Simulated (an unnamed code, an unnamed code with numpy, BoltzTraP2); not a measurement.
# Strain and the band edges of NaCuBr2 (invented, CuAu-ordered zincblende type), part 2 of 2

Aim: how do the band edges of NaCuBr2 (invented, CuAu-ordered zincblende type) move and split under small strains? The cell was relaxed beforehand at this level; its volume lies 2.3 % under that of the starting entry.

unnamed code; DFT PBE, scalar-relativistic, plane waves, PAW.

So far. Step 5 (Strained cell: uniform, -0.5 %): The pressure is 0.37 GPa.

### 8. Strained cell: along z, +0.5 %

A stretch along z gives the potentials and stresses for that axis.

The cell differs from the one that the last finished run ended in (a 4.275 → 4.297 Å, c 6.277 → 6.308 Å).

input.yaml

```yaml
crystal:
  lattice:
    - [4.2965483285, 0.0, 0.0]
    - [0.0, 4.2965483285, 0.0]
    - [0.0, 0.0, 6.3083021984]
  atoms:
    - { symbol: Na, position: [0.0, 0.0, 0.0] }
    - { symbol: Cu, position: [0.5, 0.5, 0.5] }
    - { symbol: Br, position: [0.0, 0.5, 0.2943461233] }
    - { symbol: Br, position: [0.5, 0.0, 0.7056538767] }
kpoints:
  mp_grid: { grid: [6, 6, 4] }
hamiltonian:
  xc: pbe
scf:
  occupations: { method: gaussian, width: 0.01 }
  n_extra_bands: 8
output:
  forces: true
  stress: true
  eigenvalues: true
  eigenstates: { kpoints: [[0.0, 0.0, 0.0], [0.0, 0.0, 0.0]] }
  write_potential: true
  volumetric_format: npy
relax:
  adjacent_minimum: "off"
  f_tol: 0.002
  max_steps: 30
```

The run is started by

```bash
$ dft run input.yaml --threads 2 --pin off --max-ram 5120MiB --backend cpu --events-out ev --progress --plain --runs-dir out
```

Numbers of over 12 decimals in the logs are rounded to 6 here.

What it wrote:

```text
[...]
Crystal: 4 atoms, lattice volume = 116.453 Å³
Basis set: ecut = 420 eV, 2253 PW (Γ), exchange–correlation on 60×60×90 points (8 copies of the dense FFT grid, shifted against one another)
Bands: 29, of which v1, the nominal top of the filled ones, is band 21 counted from 1 (20 counted from 0)
Symmetry: 8 space group operations
[...]
k-point 29: bands = [... 17 lower, 2.6461, 2.6503, 2.9314, 3.0441, 8.5036, 8.5036, 8.8903, 9.8887, ... 4 higher]
--- Relaxed structure (2 steps of the walk, 2 accepted, 0 SCFs on fresh bases) ---
  F+E_penalty+E_count = -13681.39947534 eV   max|allowed force component| = 6.998e-4 eV/Å
  atoms:
    - { symbol: Na, position: [0, 0.0, 0.0] }
    - { symbol: Cu, position: [0.5, 0.5, 0.5] }
    - { symbol: Br, position: [0, 0.5, 0.294451] }
    - { symbol: Br, position: [0.5, 0.0, 0.705549] }
[key lines of the parts left out:]
SCF converged after 5 iterations
Free energy (F): -13681.399475 eV
Fermi energy:    4.158444 eV
P = ⅓ Tr σ = -0.1240 GPa (-1.240 kbar)
```

It took 9.1 s on 2 threads of Arm Neoverse V2, shared host; peak memory 0.39 GiB.

From the run's Fermi level; bands 1 to 21 are filled. Levels at the listed points:

```tsv
k1	k2	k3	band 19 (eV)	band 20 (eV)	band 21 (eV)	band 22 (eV)	band 23 (eV)	band 24 (eV)
0	0	0	-0.6362	-0.6294	-0.6294	0.6293	2.913	4.105
0	0	0	-0.6362	-0.6294	-0.6294	0.6293	2.913	4.105
```

### 9. Strained cell: along z, -0.5 %

The same strain reversed: the difference of the two runs gives the linear term.

The cell differs from the one that the last finished run ended in (c 6.308 → 6.246 Å).

input.yaml: that of step 8 with these lines changed.

```diff
@@ -4,3 +4,3 @@
     - [0.0, 4.2965483285, 0.0]
-    - [0.0, 0.0, 6.3083021984]
+    - [0.0, 0.0, 6.2455330223]
   atoms:
```

What it wrote:

```text
[...]
Crystal: 4 atoms, lattice volume = 115.295 Å³
Basis set: ecut = 420 eV, 2237 PW (Γ), exchange–correlation on 60×60×90 points (8 copies of the dense FFT grid, shifted against one another)
Bands: 29, of which v1, the nominal top of the filled ones, is band 21 counted from 1 (20 counted from 0)
Symmetry: 8 space group operations
[...]
k-point 29: bands = [... 17 lower, 2.7014, 2.7064, 2.9964, 3.1122, 8.6099, 8.6099, 9.0323, 10.0043, ... 4 higher]
--- Relaxed structure (2 steps of the walk, 2 accepted, 0 SCFs on fresh bases) ---
  F+E_penalty+E_count = -13681.39949286 eV   max|allowed force component| = 7.675e-4 eV/Å
  atoms:
    - { symbol: Na, position: [0, 0.0, 0.0] }
    - { symbol: Cu, position: [0.5, 0.5, 0.5] }
    - { symbol: Br, position: [0, 0.5, 0.294219] }
    - { symbol: Br, position: [0.5, 0.0, 0.705781] }
[key lines of the parts left out:]
SCF converged after 5 iterations
Free energy (F): -13681.399493 eV
Fermi energy:    4.242888 eV
P = ⅓ Tr σ = 0.1253 GPa (1.253 kbar)
```

The job ended after 9 s (2 threads; peak memory 0.39 GiB).

From the run's Fermi level; bands 1 to 21 are filled. Levels at the listed points:

```tsv
k1	k2	k3	band 19 (eV)	band 20 (eV)	band 21 (eV)	band 22 (eV)	band 23 (eV)	band 24 (eV)
0	0	0	-0.6435	-0.6435	-0.6415	0.6415	2.896	4.088
0	0	0	-0.6435	-0.6435	-0.6415	0.6415	2.896	4.088
```

### 10. Deformation potentials

Levels of different cells share no zero. Differences between bands need none; single edges are taken against the potential at the nuclei and a deep semicore band.

This step: DFT PBE, scalar-relativistic, plane waves, PAW (unnamed code with numpy post-processing).

Numbers from this step:

```
modulus for uniform scaling (Voigt)     : 24.1 GPa
conduction volume potential             : -3.26 eV, from the deepest semicore band
valence volume potential                : -1.565 eV, from the deepest semicore band
longitudinal constants                  : 37.1, 37.1, 31.2 GPa, along x, y and z of the run's Cartesian frame, ions relaxed
bulk modulus                            : 24 GPa
volume deformation potential of the gap : -1.694 eV, dE_gap/dlnV
```

Central differences at +-0.005; hydro per unit volume strain; mean over a degenerate set; potential at the nuclei: smooth potential under a Gaussian of 0.2 Å, mean over atoms; neither reference gives absolute potentials; axial rows are left out, since a level close to the edge can cross it under strain. Deformation, by row:

```tsv
strain	band	point	kx (Å⁻¹)	ky (Å⁻¹)	kz (Å⁻¹)	dE/d(strain), from the electrostatic potential at the nuclei (eV)	the same from the deepest semicore band (eV)	lowest branch less the mean (eV)	highest branch less the mean (eV)
hydro	conduction	Γ	0	0	0	-2.411	-3.26	-	-
hydro	valence	Γ	0	0	0	-0.717	-1.565	0	0
```

One per cent more volume, by uniform scaling, moves the gap of 1.27 eV by -17 meV.

### 11. Outcome

```yaml
modulus_for_uniform_scaling_voigt: 24.1 GPa
conduction_volume_potential: -3.26 eV, from the deepest semicore band
valence_volume_potential: -1.565 eV, from the deepest semicore band
longitudinal_constants: 37.1, 37.1, 31.2 GPa, along x, y and z of the run's Cartesian frame, ions relaxed
bulk_modulus: 24 GPa
volume_deformation_potential_of_the_gap: -1.694 eV, dE_gap/dlnV
```

What this shows: The gap changes by -1.69 eV per unit of uniform volume strain; no pressure coefficient is given, since the simple scheme used here fails for monoclinic and triclinic cells, for very soft cells and where levels near the edge can cross. Uniform shrinking of the cell opens the gap. Differences between bands need no reference. Shifts of a single edge depend on the reference, and neither one used here is absolute. Spin–orbit coupling is left out, which can shift and split bands of the heavier elements. The structure was built on a prototype and is not known to exist; its stability against other structures was not tested.

[Launcher and loader lines and one remark on files are left out of these logs.]

[Logs are printed without paths, hosts, clocks, repeated set-up lines and the standing remarks that a program may print on its own settings, such as how far it seeks lower states.]

[Hosts, paths, dates, database ids (printed as entryN), source tags and the programs' standing remarks are cut or masked in the printed files.]
